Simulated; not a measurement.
# Structural relaxation of random alloy of the monoclinic HfO2-TiO2 line, x = 0.1875 (96 atoms), part 3 of 4

Aim: bring random alloy of the monoclinic HfO2-TiO2 line, x = 0.1875 (96 atoms) to a nearby minimum of the energy and see what moves.

Kohn-Sham DFT, PBE, PAW (set soft_2), plane waves.

The cell: 26 Hf, 6 Ti and 64 O. The host structure and its lattice constant were typed by rule, without a check against the phase diagram. No spin–orbit coupling is included.

So far. Step 3 (Cell and atoms relaxed): The relaxation changed the energy by -35.6 meV/atom, and atoms moved by 0.11 Å r.m.s., 0.25 Å at most.

## Step 5: Single point at the relaxed geometry

The electronic structure is read at the final geometry, in a run of its own.

input.yaml reads:

```yaml
crystal:
  lattice:
    - [10.22127, -0.01432, -0.01354]
    - [-0.01446, 10.32168, 0.00291]
    - [-1.7781, 0.00541, 10.51476]
  atoms:
    - { symbol: Hf, position: [0.13868, 0.01712, 0.10804] }
    - { symbol: Hf, position: [0.36608, 0.26802, 0.14628] }
    - { symbol: Ti, position: [0.37076, 0.46768, 0.39172] }
    - { symbol: Hf, position: [0.14599, 0.22932, 0.35891] }
    [... 86 atom lines left out ...]
    - { symbol: O, position: [0.96996, 0.83543, 0.82513] }
    - { symbol: O, position: [0.53263, 0.58773, 0.92452] }
    - { symbol: O, position: [0.72272, 0.88683, 0.73409] }
    - { symbol: O, position: [0.76946, 0.6241, 0.51148] }
    - { symbol: O, position: [0.77469, 0.62461, 0.76136] }
    - { symbol: O, position: [0.72307, 0.87162, 0.98841] }
kpoints:
  mp_grid: { grid: [2, 2, 2] }
hamiltonian:
  xc: pbe
scf:
  occupations: { method: fermi_dirac, width: 0.025 }
output:
  forces: true
  stress: true
  populations: true
  dos:
    method: { smearing: { sigma: 0.08 } }
    de: 0.05
    projected: { site_lists: { Hf: [Hf], O: [O], Ti: [Ti] } }
  eigenvalues: true
  write_density: true
  write_potential: true
  volumetric_format: npy
```

Command:

```
$ dft run input.yaml --threads 6 --pin off --max-ram 102400MiB --backend cuda --events-out ev --progress --plain --runs-dir out
```

Numbers of over 12 decimals in the logs are rounded to 6 here.

The program printed:

```text
[...]
GPU FFT provider: cuFFT
GPU libraries: cuBLAS 13.8.2, cuFFT 12.4.0, cuSOLVER 12.3.4
Crystal: 96 atoms, lattice volume = 1109.064 Å³
Basis set: ecut = 420 eV, 21697 PW (Γ), exchange–correlation on 144×144×144 points (8 copies of the dense FFT grid, shifted against one another)
Bands: 680, of which v1, the nominal top of the filled ones, is band 566 counted from 1 (565 counted from 0)
Symmetry: 1 space group operations
[...]
k-points: 8
[...]
GPU buffer pool allocated for 373248 grid points (all kernels)
[...]
SCF iter   1: F=—  HF=-460233.737315 eV  |F-HF|=—  |Δ(HF+E_count)|=         —  Δρ=3.94e-3  dr2=2.36e-1  ethr=1.77e-3  ⟨swp⟩=5.0  Hψ=16294  notcnv=0  defer=618
[...]
SCF iter  11: F=-460233.720002 eV  HF=-460233.720002 eV  |F-HF|=1.98e-8  |Δ(HF+E_count)|=   1.53e-8  Δρ=1.27e-6  dr2=2.11e-8  ethr=8.83e-12  ⟨swp⟩=15.2  Hψ=53404  notcnv=0
SCF 1 converged in 11 iterations: F = -460233.720002 eV  dr2 = 2.11e-8
[...]
SCF converged after 11 iterations
Free energy (F): -460233.720002 eV
[...]
Internal energy: -460233.720002 eV  (E = F + TS)
E sigma→0 (E₀):  -460233.720002 eV
Fermi energy:    14.202178 eV
[...]
--- Forces (eV/Å), atoms counted from 1 ---
  atom   1  Hf    -0.00595746    -0.00119998    -0.00044684
  atom   2  Hf     0.00276675     0.00077766     0.00268530
  atom   3  Ti    -0.00366284    -0.00363587    -0.00025808
  atom   4  Hf    -0.00123692     0.00107861    -0.00022576
  atom   5  O      0.00058377    -0.00097584    -0.00040616
  atom   6  O      0.00167456    -0.00035424    -0.00015357
  atom   7  O      0.00216837    -0.00155123    -0.00251560
  atom   8  O     -0.00067419     0.00041691     0.00086378
  atom   9  O      0.00156287    -0.00094577     0.00018735
  atom  10  O     -0.00082796    -0.00154680     0.00064122
  atom  11  O     -0.00050093    -0.00103840     0.00249490
  atom  12  O      0.00049009     0.00146033    -0.00063882
  atom  13  Hf    -0.00158336    -0.00040925     0.00441326
  atom  14  Ti    -0.00322953    -0.00070536    -0.00075062
[...]
atom  95  O     -0.00039228     0.00046874    -0.00031378
  atom  96  O      0.00005208     0.00036076    -0.00149432
  max |Σ_I F_I| component: 2.38e-5 eV/Å
--- Stress (GPa, compression-positive) ---
       -0.006245      -0.001863      -0.000998
       -0.001863      -0.005451       0.002706
       -0.000998       0.002706       0.004206
  P = ⅓ Tr σ = -0.0025 GPa (-0.025 kbar)
--- Band table (eV; the first three rows and the last of 8) ---
[...]
--- Löwdin populations: 96 sites ---
  site symbol       q [e]
     0     Hf     24.5719
     1     Hf     24.5804
     2     Ti     10.6159
[...]
95      O      6.6890
  spilling = 0.002627 (of n_electrons = 1132.000000)
```

Elapsed: 9.8 s, on 1 × NVIDIA H100 80GB HBM3 with 6 threads of AMD EPYC 7R13 (Zen 3), shared host; peak memory 3 GiB.

That memory is the host's; the program planned up to 20.3 GiB on the GPU.

Numbers from this run:

```
free energy                                      : -460233.7200 eV
free energy per atom                             : -4794.1012 eV/atom
SCF cycles                                       : 11
pressure                                         : -0.002497 GPa
r.m.s. force component                           : 0.00175 eV/Å
longest force                                    : 0.01103 eV/Å
Fermi energy                                     : 14.2 eV
gap (highest filled to lowest empty level) : 2.573 eV
spilling of the projection                       : 0.002627
```

Löwdin charges by element and coordination (they lack the spilled electrons, 0.031 e an atom on average):

| element | coordination | atoms | mean charge (e) | spread | least | most |
| --- | --- | --- | --- | --- | --- | --- |
| Hf | all | 26 | 1.42 | 0.0068 | 1.41 | 1.44 |
| O | all | 64 | -0.662 | 0.0297 | -0.706 | -0.599 |
| O | 3 | 32 | -0.635 | 0.0162 | -0.653 | -0.599 |
| O | 4 | 32 | -0.689 | 0.0073 | -0.706 | -0.677 |
| Ti | all | 6 | 1.39 | 0.0065 | 1.38 | 1.40 |

Density of states as counts of states in windows of 1 eV (from the Fermi level), total and the larger projections:

| from (eV) | to (eV) | total | O p | Hf d | Ti d | O s | Hf f |
| --- | --- | --- | --- | --- | --- | --- | --- |
| -18 | -17 | 94.0 | 0.3 | 9.1 | 1.3 | 78.4 | 0.5 |
| -17 | -12 | 0.0 | 0.0 | 0.0 | 0.0 | 0.0 | 0.0 |
| -12 | -11 | 364.1 | 1.2 | 0.2 | 0.0 | 0.4 | 362.1 |
| -11 | -7 | 0.0 | 0.0 | 0.0 | 0.0 | 0.0 | 0.0 |
| -7 | -6 | 17.9 | 12.3 | 3.3 | 0.6 | 0.2 | 0.0 |
| -6 | -5 | 82.8 | 58.8 | 16.1 | 3.9 | 0.6 | 0.2 |
| -5 | -4 | 70.0 | 53.8 | 9.7 | 2.7 | 0.8 | 0.2 |
| -4 | -3 | 76.5 | 62.9 | 7.7 | 2.5 | 0.8 | 0.3 |
| -3 | -2 | 99.5 | 88.3 | 6.0 | 2.1 | 0.5 | 0.3 |
| -2 | -1 | 37.4 | 35.1 | 1.2 | 0.3 | 0.1 | 0.1 |
| -1 | 1 | 0.0 | 0.0 | 0.0 | 0.0 | 0.0 | 0.0 |
| 1 | 2 | 19.0 | 2.3 | 0.8 | 15.4 | 0.1 | 0.0 |
| 2 | 3 | 20.1 | 3.0 | 1.7 | 14.3 | 0.6 | 0.0 |
| 3 | 4 | 45.9 | 6.3 | 25.7 | 10.8 | 1.3 | 0.0 |
| 4 | 5 | 59.6 | 8.7 | 43.2 | 3.8 | 1.1 | 0.0 |

Between -26 and -18 eV lie 34 more states.

The stored curve holds about 876 of the 1132 electrons; the rest, give or take the few that broadening carries across the Fermi level, lie in deeper levels below its range.

The levels nearest the highest filled one (over half full), pooled over k-points and spins:

| level less the highest filled one (eV) | occupation |
| --- | --- |
| -0.16 | 2 |
| -0.153 | 2 |
| -0.126 | 2 |
| -0.112 | 2 |
| -0.0023 | 2 |
| 0 | 2 |
| 2.57 | 0 |
| 2.57 | 0 |
| 2.58 | 0 |
| 2.58 | 0 |
| 2.59 | 0 |
| 2.59 | 0 |

Electrostatic potential energy in the bc plane at fractional x = 0.137, with atoms of Hf and Ti within 0.2 Å of it. With pseudopotentials it is smooth inside the atoms' cores, unlike the true potential.

Ten even steps from '0' (-27 eV) to '9' (19 eV), each cell a mean:
```
99998877899999989999888999999
99987423579999999987445799999
99984000158999999973001589999
99973010048999999862000389999
99985100268999999974112589999
99988655789999999998667899999
77889888999998878899999999998
32478999999986434689999999975
00048999999973000279999999851
01037999999861010168999999840
00258999999974000379999999862
55688999999987555789999999987
98998877899999988998777899999
99987422479999999986323689999
99984000158999999862000379999
99974000048999999861010269999
99986200368999999874101489999
99998766789999999987656789999
77899989999998778899889999988
22578999999985324689999999864
00158999999861000379999999730
10058999999851010279999999730
01368999999873101589999999852
56789999999987656899999999986
```
Columns run along b (10.3 Å; values clipped at the 3rd and 97th percentile), rows up along c (10.7 Å). Atoms in or near the plane, at fractional coordinates: Hf at (0.02, 0.11), Hf at (0.23, 0.36), Hf at (0.03, 0.61), Hf at (0.23, 0.85), Hf at (0.52, 0.11), Hf at (0.73, 0.36), Hf at (0.53, 0.60), Ti at (0.72, 0.85).

Valence density in the bc plane at fractional x = 0.137, with atoms of Hf and Ti within 0.2 Å of it. It is the smooth field of the valence electrons, not physical close to the nuclei.

Ten steps, logarithmic in the rise over the least value, from '0' (0 e/Å³) to '9' (30 e/Å³), each cell a mean:
```
01111010112110001110000122100
00111354311100001111232111100
00013788621000000113665210000
00014899730000000014776300000
00002577520000000013554200000
00001232111100000001121011100
01011100011110000011100011110
44311100001112343211000011113
88731000000014797510000000126
99741000000025898620000000037
77520000000014676410000000025
22210000000111232110000000011
01111111001110001111110001100
00111355311110000112454211000
00013798621000000015897410000
00013799730000000026998510000
00002576410000000014676310000
00001122111100000011222111100
11111110011110011111100112110
55311100001112454211100011124
98621000000025897410000000147
99620000000026998510000000148
76410000000014676300000000125
22110000001111222100000011111
```
Columns run along b (10.3 Å), rows up along c (10.7 Å). Atoms in or near the plane, at fractional coordinates: Hf at (0.02, 0.11), Hf at (0.23, 0.36), Hf at (0.03, 0.61), Hf at (0.23, 0.85), Hf at (0.52, 0.11), Hf at (0.73, 0.36), Hf at (0.53, 0.60), Ti at (0.72, 0.85).

Mean Löwdin charges: Hf +1.42, O -0.66, Ti +1.39 e. The largest share in the top eV of filled states is O p (94 % of the projected weight), and in the lowest eV of empty states Ti d (80 % of the projected weight).

The surroundings of Ti3, one of the 6 Ti atoms, nearest first, numbered as they follow in the input and with coordinates relative to it.

| atom | x | y | z | distance (Å) | bonds | Löwdin charge (e) |
| --- | --- | --- | --- | --- | --- | --- |
| Ti3 | 0.00 | 0.00 | 0.00 | 0.00 | 7 | 1.38 |
| O7 | 1.14 | -1.34 | -0.65 | 1.87 | 3 | -0.61 |
| O80 | 1.49 | 1.18 | 0.34 | 1.93 | 3 | -0.63 |
| O12 | -1.59 | -0.84 | 0.92 | 2.02 | 4 | -0.68 |
| O18 | 0.62 | -0.64 | 1.88 | 2.08 | 3 | -0.60 |
| O35 | -0.71 | 1.47 | -1.29 | 2.08 | 4 | -0.70 |
| O9 | -1.15 | -0.99 | -1.64 | 2.23 | 4 | -0.68 |
| O46 | -1.24 | 1.78 | 1.31 | 2.54 | 4 | -0.68 |

The column of bonds counts only the pairs O-Hf within 2.82 Å, O-Ti within 2.93 Å; other neighbours, such as metal atoms beside each other in a compound, aren't counted, and periodic images can show an atom twice.

## Step 6: K-mesh 3×3×3

Large cells are often run on few k-points; this run checks whether the reference had enough.

input.yaml: that of step 5 with these lines changed.

```diff
@@ -8,3 +8,3 @@
 kpoints:
-  mp_grid: { grid: [2, 2, 2] }
+  mp_grid: { grid: [3, 3, 3] }
 hamiltonian:
@@ -22,4 +22 @@
   eigenvalues: true
-  write_density: true
-  write_potential: true
-  volumetric_format: npy
```

The program printed:

```text
[...]
GPU FFT provider: cuFFT
GPU libraries: cuBLAS 13.8.2, cuFFT 12.4.0, cuSOLVER 12.3.4
Crystal: 96 atoms, lattice volume = 1109.064 Å³
Basis set: ecut = 420 eV, 21697 PW (Γ), exchange–correlation on 144×144×144 points (8 copies of the dense FFT grid, shifted against one another)
Bands: 680, of which v1, the nominal top of the filled ones, is band 566 counted from 1 (565 counted from 0)
Symmetry: 1 space group operations
[...]
k-points: 14 of 27 (time reversal used)
[...]
GPU buffer pool allocated for 373248 grid points (all kernels)
[...]
SCF iter   1: F=—  HF=-460233.736438 eV  |F-HF|=—  |Δ(HF+E_count)|=         —  Δρ=3.94e-3  dr2=2.36e-1  ethr=1.77e-3  ⟨swp⟩=5.0  Hψ=28491  notcnv=0  defer=1081
[...]
SCF iter  10: F=—  HF=-460233.718777 eV  |F-HF|=—  |Δ(HF+E_count)|=   1.08e-7  Δρ=3.65e-6  dr2=1.64e-7  ethr=1.10e-10  ⟨swp⟩=2.0  Hψ=15568  notcnv=0  defer=1512
SCF iter  11: F=-460233.718777 eV  HF=-460233.718777 eV  |F-HF|=2.00e-8  |Δ(HF+E_count)|=   4.25e-8  Δρ=1.26e-6  dr2=2.10e-8  ethr=8.83e-12  ⟨swp⟩=9.2  Hψ=36390  notcnv=0
SCF 1 converged in 11 iterations: F = -460233.718777 eV  dr2 = 2.10e-8
[...]
SCF converged after 11 iterations
Free energy (F): -460233.718777 eV
[...]
Internal energy: -460233.718777 eV  (E = F + TS)
E sigma→0 (E₀):  -460233.718777 eV
Fermi energy:    14.196345 eV
[...]
Σ components = -460233.718777   (vs F -460233.718777, Δ=0.00e0)
--- Forces (eV/Å), atoms counted from 1 ---
  atom   1  Hf    -0.00598919    -0.00124658    -0.00038183
  atom   2  Hf     0.00280191     0.00070011     0.00267237
  atom   3  Ti    -0.00366290    -0.00351943    -0.00023543
  atom   4  Hf    -0.00128695     0.00117262    -0.00014673
[...]
atom  96  O      0.00004595     0.00030640    -0.00153377
  max |Σ_I F_I| component: 2.51e-5 eV/Å
--- Stress (GPa, compression-positive) ---
       -0.005763      -0.001809      -0.000398
       -0.001809      -0.005268       0.002615
       -0.000398       0.002615       0.001446
  P = ⅓ Tr σ = -0.0032 GPa (-0.032 kbar)
--- Band table (eV; the first three rows and the last of 14) ---
[...]
--- Löwdin populations: 96 sites ---
  site symbol       q [e]
     0     Hf     24.5719
     1     Hf     24.5804
     2     Ti     10.6159
[...]
95      O      6.6890
  spilling = 0.002627 (of n_electrons = 1132.000000)
```

Elapsed: 17 s, on 1 × NVIDIA H100 80GB HBM3 with 6 threads; peak memory 3.1 GiB.

That memory is the host's; the program planned up to 32.4 GiB on the GPU.

Geometry and reference: those of the single point at the relaxed geometry.

Forces differ from those of the single point at the relaxed geometry by 0.058 meV/Å r.m.s. It took 17 s and 11 cycles; the reference's time can't be set against it, since the two runs asked for unlike analyses.

## Step 7: Coarser k-mesh (Γ alone)

 Besides, the k-mesh goes from 2×2×2 to 1×1×1.

input.yaml: that of step 6 with these lines changed.

```diff
@@ -8,3 +8,3 @@
 kpoints:
-  mp_grid: { grid: [3, 3, 3] }
+  mp_grid: { grid: [1, 1, 1] }
 hamiltonian:
```

The program printed:

```text
[...]
GPU FFT provider: cuFFT
GPU libraries: cuBLAS 13.8.2, cuFFT 12.4.0, cuSOLVER 12.3.4
Crystal: 96 atoms, lattice volume = 1109.064 Å³
Basis set: ecut = 420 eV, 21697 PW (Γ), exchange–correlation on 144×144×144 points (8 copies of the dense FFT grid, shifted against one another)
Bands: 680, of which v1, the nominal top of the filled ones, is band 566 counted from 1 (565 counted from 0)
Symmetry: 1 space group operations
[...]
k-points: 1
[...]
GPU buffer pool allocated for 373248 grid points (all kernels)
[...]
SCF iter   1: F=—  HF=-460233.494398 eV  |F-HF|=—  |Δ(HF+E_count)|=         —  Δρ=3.86e-3  dr2=2.26e-1  ethr=1.77e-3  ⟨swp⟩=5.0  Hψ=2031  notcnv=0  defer=81
[...]
SCF iter  10: F=—  HF=-460233.479379 eV  |F-HF|=—  |Δ(HF+E_count)|=   1.11e-7  Δρ=4.54e-6  dr2=2.42e-7  ethr=8.69e-11  ⟨swp⟩=2.0  Hψ=1112  notcnv=0  defer=108
SCF iter  11: F=-460233.479379 eV  HF=-460233.479379 eV  |F-HF|=1.78e-8  |Δ(HF+E_count)|=   1.40e-8  Δρ=1.31e-6  dr2=2.19e-8  ethr=8.83e-12  ⟨swp⟩=9.0  Hψ=2628  notcnv=0
SCF 1 converged in 11 iterations: F = -460233.479379 eV  dr2 = 2.19e-8
[...]
SCF converged after 11 iterations
Free energy (F): -460233.479379 eV
[...]
Internal energy: -460233.479379 eV  (E = F + TS)
E sigma→0 (E₀):  -460233.479379 eV
Fermi energy:    14.218295 eV
[...]
Σ components = -460233.479379   (vs F -460233.479379, Δ=0.00e0)
--- Forces (eV/Å), atoms counted from 1 ---
  atom   1  Hf    -0.01876526     0.01120850     0.00007315
  atom   2  Hf     0.00982990     0.01541731     0.00663587
  atom   3  Ti    -0.00505575    -0.02000968     0.00335736
  atom   4  Hf    -0.01781240    -0.01010395    -0.00401289
[...]
atom  96  O     -0.00844789     0.00091295    -0.00394740
  max |Σ_I F_I| component: 2.00e-5 eV/Å
--- Stress (GPa, compression-positive) ---
       -0.034572      -0.000075      -0.054584
       -0.000075      -0.044861       0.000247
       -0.054584       0.000247       0.164879
  P = ⅓ Tr σ = 0.0285 GPa (0.285 kbar)
--- Band table (eV) ---
[...]
--- Löwdin populations: 96 sites ---
  site symbol       q [e]
     0     Hf     24.5680
     1     Hf     24.5774
     2     Ti     10.6138
[...]
95      O      6.6910
  spilling = 0.002626 (of n_electrons = 1132.000000)
```

Run time: 4.2 s. Hardware: 1 × NVIDIA H100 80GB HBM3 with 6 threads; peak memory 1.2 GiB; 4.8 s of CPU time.

That memory is the host's; the program planned up to 4.6 GiB on the GPU.

Geometry and reference: those of the single point at the relaxed geometry.

Forces differ from those of the single point at the relaxed geometry by 7.2 meV/Å r.m.s.; the energy by +2.5 meV/atom and the pressure by +0.031 GPa.

[end of part 3 of 4]

[Logs are printed without paths, hosts, clocks, repeated set-up lines and the standing remarks that a program may print on its own settings, such as how far it seeks lower states.]

[Hosts, paths, dates, database ids (printed as entryN), source tags and the programs' standing remarks are cut or masked in the printed files.]
